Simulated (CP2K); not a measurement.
## Core excitations of pyridine

Aim: the absorption lines of gas-phase pyridine (N K edge), atom by atom, and how they depend on functional, basis and the core-level correction.

Program: CP2K 2026.2. Level of theory: linear-response TDDFT with core-valence separation, all-electron GAPW. Results are calculated unless marked as measured.

### 1. The starting structure

Bond lengths: C1–C2 1.391 Å, C2–C3 1.386 Å, C3–N4 1.351 Å, N4–C5 1.351 Å, C1–C6 1.391 Å, C5–C6 1.386 Å, C1–H7 1.086 Å, C2–H8 1.084 Å, C3–H9 1.086 Å, C5–H10 1.086 Å, C6–H11 1.084 Å. Angles: C1–C2–C3 118.2°, C1–C2–H8 121.1°, C3–C2–H8 120.7°, C2–C1–C6 119.3°, C2–C1–H7 120.3°, C6–C1–H7 120.3°, C2–C3–N4 123.8°, C2–C3–H9 121.0°, N4–C3–H9 115.2°, C3–N4–C5 116.6°, N4–C5–C6 123.8°, N4–C5–H10 115.2°, C6–C5–H10 121.0°, C1–C6–C5 118.2°.

### 2. Geometry

The start structure is a rough guess, built from the bonding pattern.

Input file run.inp:

```
&GLOBAL
  PROJECT mol
  RUN_TYPE GEO_OPT
  PRINT_LEVEL LOW
  PREFERRED_DIAG_LIBRARY SCALAPACK
&END GLOBAL
&MOTION
  &GEO_OPT
    OPTIMIZER BFGS
    MAX_ITER 60
    MAX_FORCE 6.0E-4
    MAX_DR 6.0E-3
    RMS_DR 3.0E-3
  &END GEO_OPT
&END MOTION
&FORCE_EVAL
  &DFT
    BASIS_SET_FILE_NAME BASIS_MOLOPT_UZH
    POTENTIAL_FILE_NAME POTENTIAL_UZH
    CHARGE 0
    &MGRID
      CUTOFF 320
      REL_CUTOFF 40
    &END MGRID
    &SCF
      EPS_SCF 1.0E-6
      MAX_SCF 60
    &END SCF
    &XC
      &XC_FUNCTIONAL PBE
      &END XC_FUNCTIONAL
    &END XC
  &END DFT
  &SUBSYS
    &CELL
      ABC 12 12 12
      PERIODIC XYZ
    &END CELL
    &TOPOLOGY
      &CENTER_COORDINATES
      &END CENTER_COORDINATES
    &END TOPOLOGY
    &COORD
      C    -0.389900    1.117600    0.020600
      C    -1.280700    0.066000   -0.167600
      C    -0.776900   -1.224900   -0.184300
      N     0.531400   -1.523000   -0.028100
      C     1.372200   -0.481300    0.152800
      C     0.963700    0.842600    0.184400
      H    -0.747600    2.143000    0.039600
      H    -2.341500    0.247000   -0.298200
      H    -1.431900   -2.079300   -0.328000
      H     2.418100   -0.747300    0.275800
      H     1.683300    1.639500    0.333000
    &END COORD
    &KIND C
      BASIS_SET TZV2P-MOLOPT-PBE-GTH-q4
      POTENTIAL GTH-PBE-q4
    &END KIND
    &KIND N
      BASIS_SET TZV2P-MOLOPT-PBE-GTH-q5
      POTENTIAL GTH-PBE-q5
    &END KIND
    &KIND H
      BASIS_SET TZV2P-MOLOPT-PBE-GTH-q1
      POTENTIAL GTH-PBE-q1
    &END KIND
  &END SUBSYS
&END FORCE_EVAL
```

Launch:

```sh
OMP_NUM_THREADS=4 cp2k.psmp -i run.inp -o run.out
```

Numbers of over 12 decimals in the logs are rounded to 6 here.

What it wrote:

```text
 [... set-up and first SCF ...]
    16 DIIS/Diag.  0.17E-06    0.7     0.00000025       -41.3395705437 -1.19E-11
  *** SCF run converged in    16 steps ***
  Electronic density on regular grids:        -29.9999999999        0.0000000001
  Core density on regular grids:               29.9999999978       -0.0000000022
  Total charge density on r-space grids:       -0.0000000021
  Total charge density g-space grids:          -0.0000000021
  Overlap energy of the core charge distribution:               2.98383e-06
[...]
Total charge density on r-space grids:       -0.0000000020
  Total charge density g-space grids:          -0.0000000020
  Overlap energy of the core charge distribution:               2.54817e-06
  Self energy of the core charge distribution:                -98.537611
  Core Hamiltonian energy:                                     30.538114
  Hartree energy:                                              39.630536
  Exchange-correlation energy:                                -12.971116
  Total energy:                                               -41.340074
 ENERGY| Total FORCE_EVAL ( QS ) energy [hartree]            -41.340074
```

Run time: 55 s. Hardware: 4 threads of Arm Neoverse V2, shared host; peak memory 1.1 GiB; 2.3 min of CPU time.

The optimisation converged. Bond lengths (Å): C1–C2 1.396, C1–C6 1.396, C2–C3 1.398, C3–N4 1.345, N4–C5 1.345, C5–C6 1.398, C–H 1.090 to 1.093.

### 3. N K edge, PBEh(45%), aug-cc-pVDZ

One atom of each bonding pattern is excited: N4 (bonded to 2 C).

Input file run.inp:

```
&GLOBAL
  PROJECT mol
  RUN_TYPE ENERGY
  PRINT_LEVEL LOW
  PREFERRED_DIAG_LIBRARY SCALAPACK
&END GLOBAL
&FORCE_EVAL
  &DFT
    BASIS_SET_FILE_NAME EMSL_BASIS_SETS
    POTENTIAL_FILE_NAME POTENTIAL
    AUTO_BASIS RI_XAS MEDIUM
    CHARGE 0
    &MGRID
      CUTOFF 300
      REL_CUTOFF 50
      NGRIDS 5
    &END MGRID
    &QS
      METHOD GAPW
    &END QS
    &POISSON
      PERIODIC NONE
      PSOLVER WAVELET
    &END POISSON
    &SCF
      SCF_GUESS ATOMIC
      EPS_SCF 1.0E-07
      MAX_SCF 60
    &END SCF
    &XC
      &XC_FUNCTIONAL
        &HYB_GGA_XC_PBEH
          _BETA 0.45
        &END HYB_GGA_XC_PBEH
      &END XC_FUNCTIONAL
      &HF
        FRACTION 0.45
        &MEMORY
          MAX_MEMORY 6000
        &END MEMORY
      &END HF
    &END XC
    &XAS_TDP
      &DONOR_STATES
        DEFINE_EXCITED BY_INDEX
        ATOM_LIST 4
        STATE_TYPES 1s
        N_SEARCH 6
        LOCALIZE
      &END DONOR_STATES
      TAMM_DANCOFF T
      N_EXCITED 30
      GRID N 150 200
      &KERNEL
        RI_REGION 3
        &XC_FUNCTIONAL
          &HYB_GGA_XC_PBEH
            _BETA 0.45
          &END HYB_GGA_XC_PBEH
        &END XC_FUNCTIONAL
        &EXACT_EXCHANGE
          FRACTION 0.45
        &END EXACT_EXCHANGE
      &END KERNEL
    &END XAS_TDP
    &LOCALIZE
    &END LOCALIZE
  &END DFT
  &SUBSYS
    &CELL
      ABC 13 13 13
      PERIODIC NONE
    &END CELL
    &TOPOLOGY
      &CENTER_COORDINATES
      &END CENTER_COORDINATES
    &END TOPOLOGY
    &COORD
      C    -0.393634    1.131456    0.021963
      C    -1.280403    0.069620   -0.165841
      C    -0.771715   -1.232532   -0.185889
      N     0.531792   -1.526382   -0.033727
      C     1.371873   -0.491589    0.149846
      C     0.962711    0.844851    0.185702
      H    -0.752874    2.160353    0.041619
      H    -2.348457    0.241681   -0.297048
      H    -1.439222   -2.086141   -0.329720
      H     2.426428   -0.750235    0.276346
      H     1.693501    1.638918    0.336750
    &END COORD
    &KIND C
      BASIS_SET aug-cc-pVDZ
      POTENTIAL ALL
    &END KIND
    &KIND N
      BASIS_SET aug-cc-pVDZ
      POTENTIAL ALL
    &END KIND
    &KIND H
      BASIS_SET aug-cc-pVDZ
      POTENTIAL ALL
    &END KIND
  &END SUBSYS
&END FORCE_EVAL
```

What it wrote:

```text
[banner, memory and clock lines left out]
 [... set-up lines ...]
 [... banner ...]
 TOTAL NUMBERS AND MAXIMUM NUMBERS
  Total number of            - Atomic kinds:                                   3
                             - Atoms:                                         11
                             - Shell sets:                                    73
                             - Shells:                                        79
                             - Primitive Cartesian functions:                137
                             - Cartesian basis functions:                    195
                             - Spherical basis functions:                    183
  Maximum angular momentum of the orbital basis functions:                     2
 SCF PARAMETERS         Density guess:                                    ATOMIC
                        max_scf:                                              60
                        max_scf_history:                                       0
                        max_diis:                                              4
                        eps_scf:                                        1.00E-07
                        eps_scf_history:                                0.00E+00
                        eps_diis:                                       1.00E-01
                        eps_eigval:                                     1.00E-05
                        level_shift [a.u.]:                             0.000000
                        Mixing method:                           DIRECT_P_MIXING
                        No outer SCF
 Extrapolation method: initial_guess
 Number of electrons:                                                         42
 Number of occupied orbitals:                                                 21
 Number of molecular orbitals:                                                21
 Number of orbital functions:                                                183
 Number of independent orbital functions:                                    183
 SCF WAVEFUNCTION OPTIMIZATION
  Step     Update method      Time    Convergence         Total energy    Change
     1 P_Mix/Diag. 0.40E+00    7.0     1.26892652      -249.8799438905 -2.50E+02
     2 P_Mix/Diag. 0.40E+00    1.7     0.73696568      -248.9198859075  9.60E-01
     3 P_Mix/Diag. 0.40E+00    1.7     0.44156957      -248.4830921144  4.37E-01
     4 P_Mix/Diag. 0.40E+00    1.7     0.26418143      -248.2740256645  2.09E-01
     5 P_Mix/Diag. 0.40E+00    1.7     0.15743732      -248.1682909881  1.06E-01
     6 P_Mix/Diag. 0.40E+00    1.7     0.09858200      -248.1121602965  5.61E-02
     7 DIIS/Diag.  0.26E-02    1.7     0.08478431      -248.0812002455  3.10E-02
     8 DIIS/Diag.  0.29E-03    1.7     0.00058188      -248.0388345807  4.24E-02
     9 DIIS/Diag.  0.11E-03    1.7     0.00046280      -248.0388348525 -2.72E-07
    10 DIIS/Diag.  0.76E-04    1.7     0.00040636      -248.0388348633 -1.08E-08
    11 DIIS/Diag.  0.24E-04    1.7     0.00007207      -248.0388348801 -1.69E-08
    12 DIIS/Diag.  0.45E-05    1.7     0.00000435      -248.0388348811 -9.50E-10
    13 DIIS/Diag.  0.32E-05    1.7     0.00000418      -248.0388348811 -3.37E-11
    14 DIIS/Diag.  0.11E-05    1.7     0.00000077      -248.0388348811 -7.65E-12
    15 DIIS/Diag.  0.73E-06    1.7     0.00000053      -248.0388348811 -1.05E-12
    16 DIIS/Diag.  0.97E-07    1.7     0.00000022      -248.0388348811 -3.69E-13
    17 DIIS/Diag.  0.54E-07    1.7     0.00000005      -248.0388348811 -8.53E-14
  *** SCF run converged in    17 steps ***
  Electronic density on regular grids:        -30.8078724442       11.1921275558
  Core density on regular grids:               42.0000000000       -0.0000000000
  Hard and soft densities (Lebedev):         -230.8239911558     -219.6318632462
  Total Rho_soft + Rho1_hard - Rho1_soft      -42.0000003539
  Total charge density (r-space):              -0.0000003539
  Total Rho_soft + Rho0_soft (g-space):        -0.0000004136
  Overlap energy of the core charge distribution:               9.68737e-06
  Self energy of the core charge distribution:               -200.415680
  Core Hamiltonian energy:                                    -41.801271
  Hartree energy:                                              78.932846
  Exchange-correlation energy:                                 -7.966243
  Hartree-Fock Exchange energy:                               -15.414039
  GAPW| Exc from hard and soft atomic rho1:                   -12.201801
  GAPW| local Eh = 1 center integrals:                        -49.172657
  Total energy:                                              -248.038835
  !===========================================================================!
  !                              XAS TDP                                      !
  !    Starting TDDFPT driven X-rays absorption spectroscopy calculations     !
  !===========================================================================!
  # Create and initialize the XAS_TDP environment
 LOCALIZE| The spread relative to a set of orbitals is computed
 LOCALIZE| Orbitals to be localized: Those with index between          1 and        6
 LOCALIZE| Spread defined by the Berry phase operator
 LOCALIZE| Optimal unitary transformation generated by Jacobi algorithm
  XAS_TDP| Reference calculation: Restricted Closed-Shell Kohn-Sham
  XAS_TDP| Tamm-Dancoff Approximation (TDA): On
  XAS_TDP| Transition Dipole Representation: VELOCITY
  XAS_TDP| EPS_PGF_XAS: 1.0E-05 (= EPS_PGF_ORB)
  XAS_TDP| EPS_FILTER: 1.0E-10
  XAS_TDP| Radial Grid(s) Info: Kind,  na,  nr
                                   N, 150, 200
  XAS_TDP| RI Region's Radius:  3.00 Ang
  XAS_TDP| XC Kernel Functional(s) used for the kernel:
 [... set-up lines ...]
  XAS_TDP| Exact Exchange Kernel: Yes
  EXACT_EXCHANGE| Scale: 0.450
  EXACT_EXCHANGE| Potential : Coulomb
  EXACT_EXCHANGE| EPS_SCREENING: 1.0E-08
  XAS_TDP| Overlap matrix occupation:  1.00
  # Localizing core orbitals for better identification
    Spread Functional     sum_in -w_i ln(|z_in|^2)    sum_in w_i(1-|z_in|^2)
                          sum_in w_i(1-|z_in|^2)/n
    Initial Spread (Berry) :                 5.3039269339        5.1483583553
                                             0.8580597259
    Localization by iterative Jacobi rotation
    Localization  for spin   1 converged in      3 iterations
    Spread Functional     sum_in -w_i ln(|z_in|^2)    sum_in w_i(1-|z_in|^2)
                          sum_in w_i(1-|z_in|^2)/n
    Total Spread (Berry) :                   0.5630730781        0.5624904718
                                             0.0937484120
  # Diagonalize localized MOs wrt the KS matrix in the subspace of each excited
    atom for better donor state identification.
  # Assign the relevant subset of the    6  lowest energy MOs to excited atoms
                    Associated    Associated        Distance to   MO spread (Ang^2)
  Spin  MO index    atom index     atom kind    MO center (Ang)   -w_i ln(|z_ij|^2)
     1         1             4             N          1.813E-04           1.985E-02
  # Integrating the xc kernel on the atomic grids ...
      Excited atom, natoms in RI_REGION:
                 4                    8
  # Computing the RI 3-center Coulomb integrals ...
  # Computing the RI 3-center Exchange integrals for batch    1(/   1) of 1 atoms of kind: N
  # Start of calculations for donor state of type 1s for atom   4 of kind N
    The following localized MO(s) have been associated with the donor state(s)
    based on the overlap with the components of a minimal STO basis:
                                             Spin   MO index     overlap(sum)
                                                1          1          0.99246
    The next best overlap for spin 1 is 0.00000 for MO with index    1
    Mulliken population analysis retricted to the associated MO(s) yields:
                                                  Spin  MO index     charge
                                                     1         1      0.992
    Calculations done:
    First singlet XAS excitation energy (eV):                394.781590
  !===========================================================================!
  !     End of TDDFPT driven X-rays absorption spectroscopy calculations      !
  !===========================================================================!
 ENERGY| Total FORCE_EVAL ( QS ) energy [hartree]           -248.038835
```

It took 39 s on 4 threads; peak memory 2.1 GiB; 1.8 min of CPU time.

183 basis functions. The leading line of an atom is its first one with 35 % of the strongest within 2.5 eV of its lowest line over the strength cut. The first lines with a strength over 0.0015, states within 0.01 eV together:

```tsv
atom	energy (eV)	states	strength, one atom
N4 (bonded to 2 C)	394.78	1	0.0518
	399.86	1	0.0018
	401.45	1	0.0050
	401.84	1	0.0038
	401.93	1	0.0034
	402.21	1	0.0055
	402.41	1	0.0016
```

On this uncorrected scale the thresholds (GW2X ionisation energy less its shift, from the run below) lie at N4 400.6 eV; lines above them are discretised continuum.

Broadened with Gaussians of full width 0.5 eV, alike atoms added (oscillator strength per eV; rows of zeros left out):

```tsv
E (eV)	sum
394.25	0.004
394.50	0.040
394.75	0.096
395.00	0.057
395.25	0.009
399.50	0.001
399.75	0.003
400.00	0.003
400.25	0.002
400.50	0.003
400.75	0.002
401.00	0.001
401.25	0.006
401.50	0.012
401.75	0.016
402.00	0.019
402.25	0.016
402.50	0.007
402.75	0.002
403.00	0.003
403.25	0.016
403.50	0.028
403.75	0.024
404.00	0.052
404.25	0.065
404.50	0.028
404.75	0.007
405.00	0.002
```

### 4. GW2X correction, N K edge

Changed: GW2X switched on. The orbitals of the earlier run with this functional and basis are copied in, so most of the SCF is skipped.

run.inp, as its differences from that of step 3:

```diff
@@ -25,3 +25,3 @@
     &SCF
-      SCF_GUESS ATOMIC
+      SCF_GUESS RESTART
       EPS_SCF 1.0E-07
@@ -64,2 +64,4 @@
       &END KERNEL
+      &GW2X
+      &END GW2X
     &END XAS_TDP
```

What it wrote:

```text
 [... SCF ...]
 Total energy:                                              -248.038835
 [...]
  # Start of calculations for donor state of type 1s for atom   4 of kind N
    The following localized MO(s) have been associated with the donor state(s)
    based on the overlap with the components of a minimal STO basis:
                                             Spin   MO index     overlap(sum)
                                                1          1          0.99246
    The next best overlap for spin 1 is 0.00000 for MO with index    1
    Mulliken population analysis retricted to the associated MO(s) yields:
                                                  Spin  MO index     charge
                                                     1         1      0.992
    - GW2X correction for donor MO with spin  1 and MO index    1:
                             iteration                convergence (eV)
                                     1                       13.823944
                                     2                        4.033890
                                     3                        0.112845
                                     4                        0.000072
      Final GW2X shift for this donor MO (eV):   4.816714
    Calculations done:
    First singlet XAS excitation energy (eV):                399.598304
    Ionization potentials for XPS (GW2X):                    405.410918
  !===========================================================================!
  !     End of TDDFPT driven X-rays absorption spectroscopy calculations      !
  !===========================================================================!
 ENERGY| Total FORCE_EVAL ( QS ) energy [hartree]           -246.710171
```

The job ended after 13 s (4 threads; peak memory 2 GiB; 35 s of CPU time).

The closing ENERGY line (-246.710 Ha) differs from the SCF total energy (-248.039 Ha); it is printed after the GW2X step and isn't used here.

Against PBEh(45%) in aug-cc-pVDZ, the leading line moves by +4.82 eV, to 399.60 eV.

```tsv
atom	GW2X shift (eV)	core ionisation energy (eV)	leading line (eV)	term value (eV)
N4	4.82	405.41	399.60	5.81
```

### 5. Another functional, N K edge

Changed: functional from PBEh(45%) to BHandHLYP.

run.inp, as its differences from that of step 3:

```diff
@@ -31,8 +31,7 @@
       &XC_FUNCTIONAL
-        &HYB_GGA_XC_PBEH
-          _BETA 0.45
-        &END HYB_GGA_XC_PBEH
+        &HYB_GGA_XC_BHANDHLYP
+        &END HYB_GGA_XC_BHANDHLYP
       &END XC_FUNCTIONAL
       &HF
-        FRACTION 0.45
+        FRACTION 0.5
         &MEMORY
@@ -56,8 +55,7 @@
         &XC_FUNCTIONAL
-          &HYB_GGA_XC_PBEH
-            _BETA 0.45
-          &END HYB_GGA_XC_PBEH
+          &HYB_GGA_XC_BHANDHLYP
+          &END HYB_GGA_XC_BHANDHLYP
         &END XC_FUNCTIONAL
         &EXACT_EXCHANGE
-          FRACTION 0.45
+          FRACTION 0.5
         &END EXACT_EXCHANGE
```

What it wrote:

```text
 [... SCF ...]
 Total energy:                                              -248.158446
 [...]
  # Start of calculations for donor state of type 1s for atom   4 of kind N
    The following localized MO(s) have been associated with the donor state(s)
    based on the overlap with the components of a minimal STO basis:
                                             Spin   MO index     overlap(sum)
                                                1          1          0.99245
    The next best overlap for spin 1 is 0.00000 for MO with index    1
    Mulliken population analysis retricted to the associated MO(s) yields:
                                                  Spin  MO index     charge
                                                     1         1      0.992
    Calculations done:
    First singlet XAS excitation energy (eV):                396.980016
  !===========================================================================!
  !     End of TDDFPT driven X-rays absorption spectroscopy calculations      !
  !===========================================================================!
 ENERGY| Total FORCE_EVAL ( QS ) energy [hartree]           -248.158446
```

Run time: 41 s. Hardware: 4 threads; peak memory 2.1 GiB; 1.9 min of CPU time.

Against PBEh(45%) in aug-cc-pVDZ, the leading line moves by +2.20 eV, to 396.98 eV; the strength of N4's goes from 0.0518 to 0.0551. The next line of N4 over the strength cut lies 5.26 eV higher, against 5.08.

[end of part 1 of 2]

[Banner, clock and machine lines of the logs are left out without a mark of their own.]

[Logs are printed without paths, hosts, clocks, repeated set-up lines and the standing remarks that a program may print on its own settings, such as how far it seeks lower states.]

[Hosts, paths, dates, database ids (printed as entryN), source tags and the programs' standing remarks are cut or masked in the printed files.]
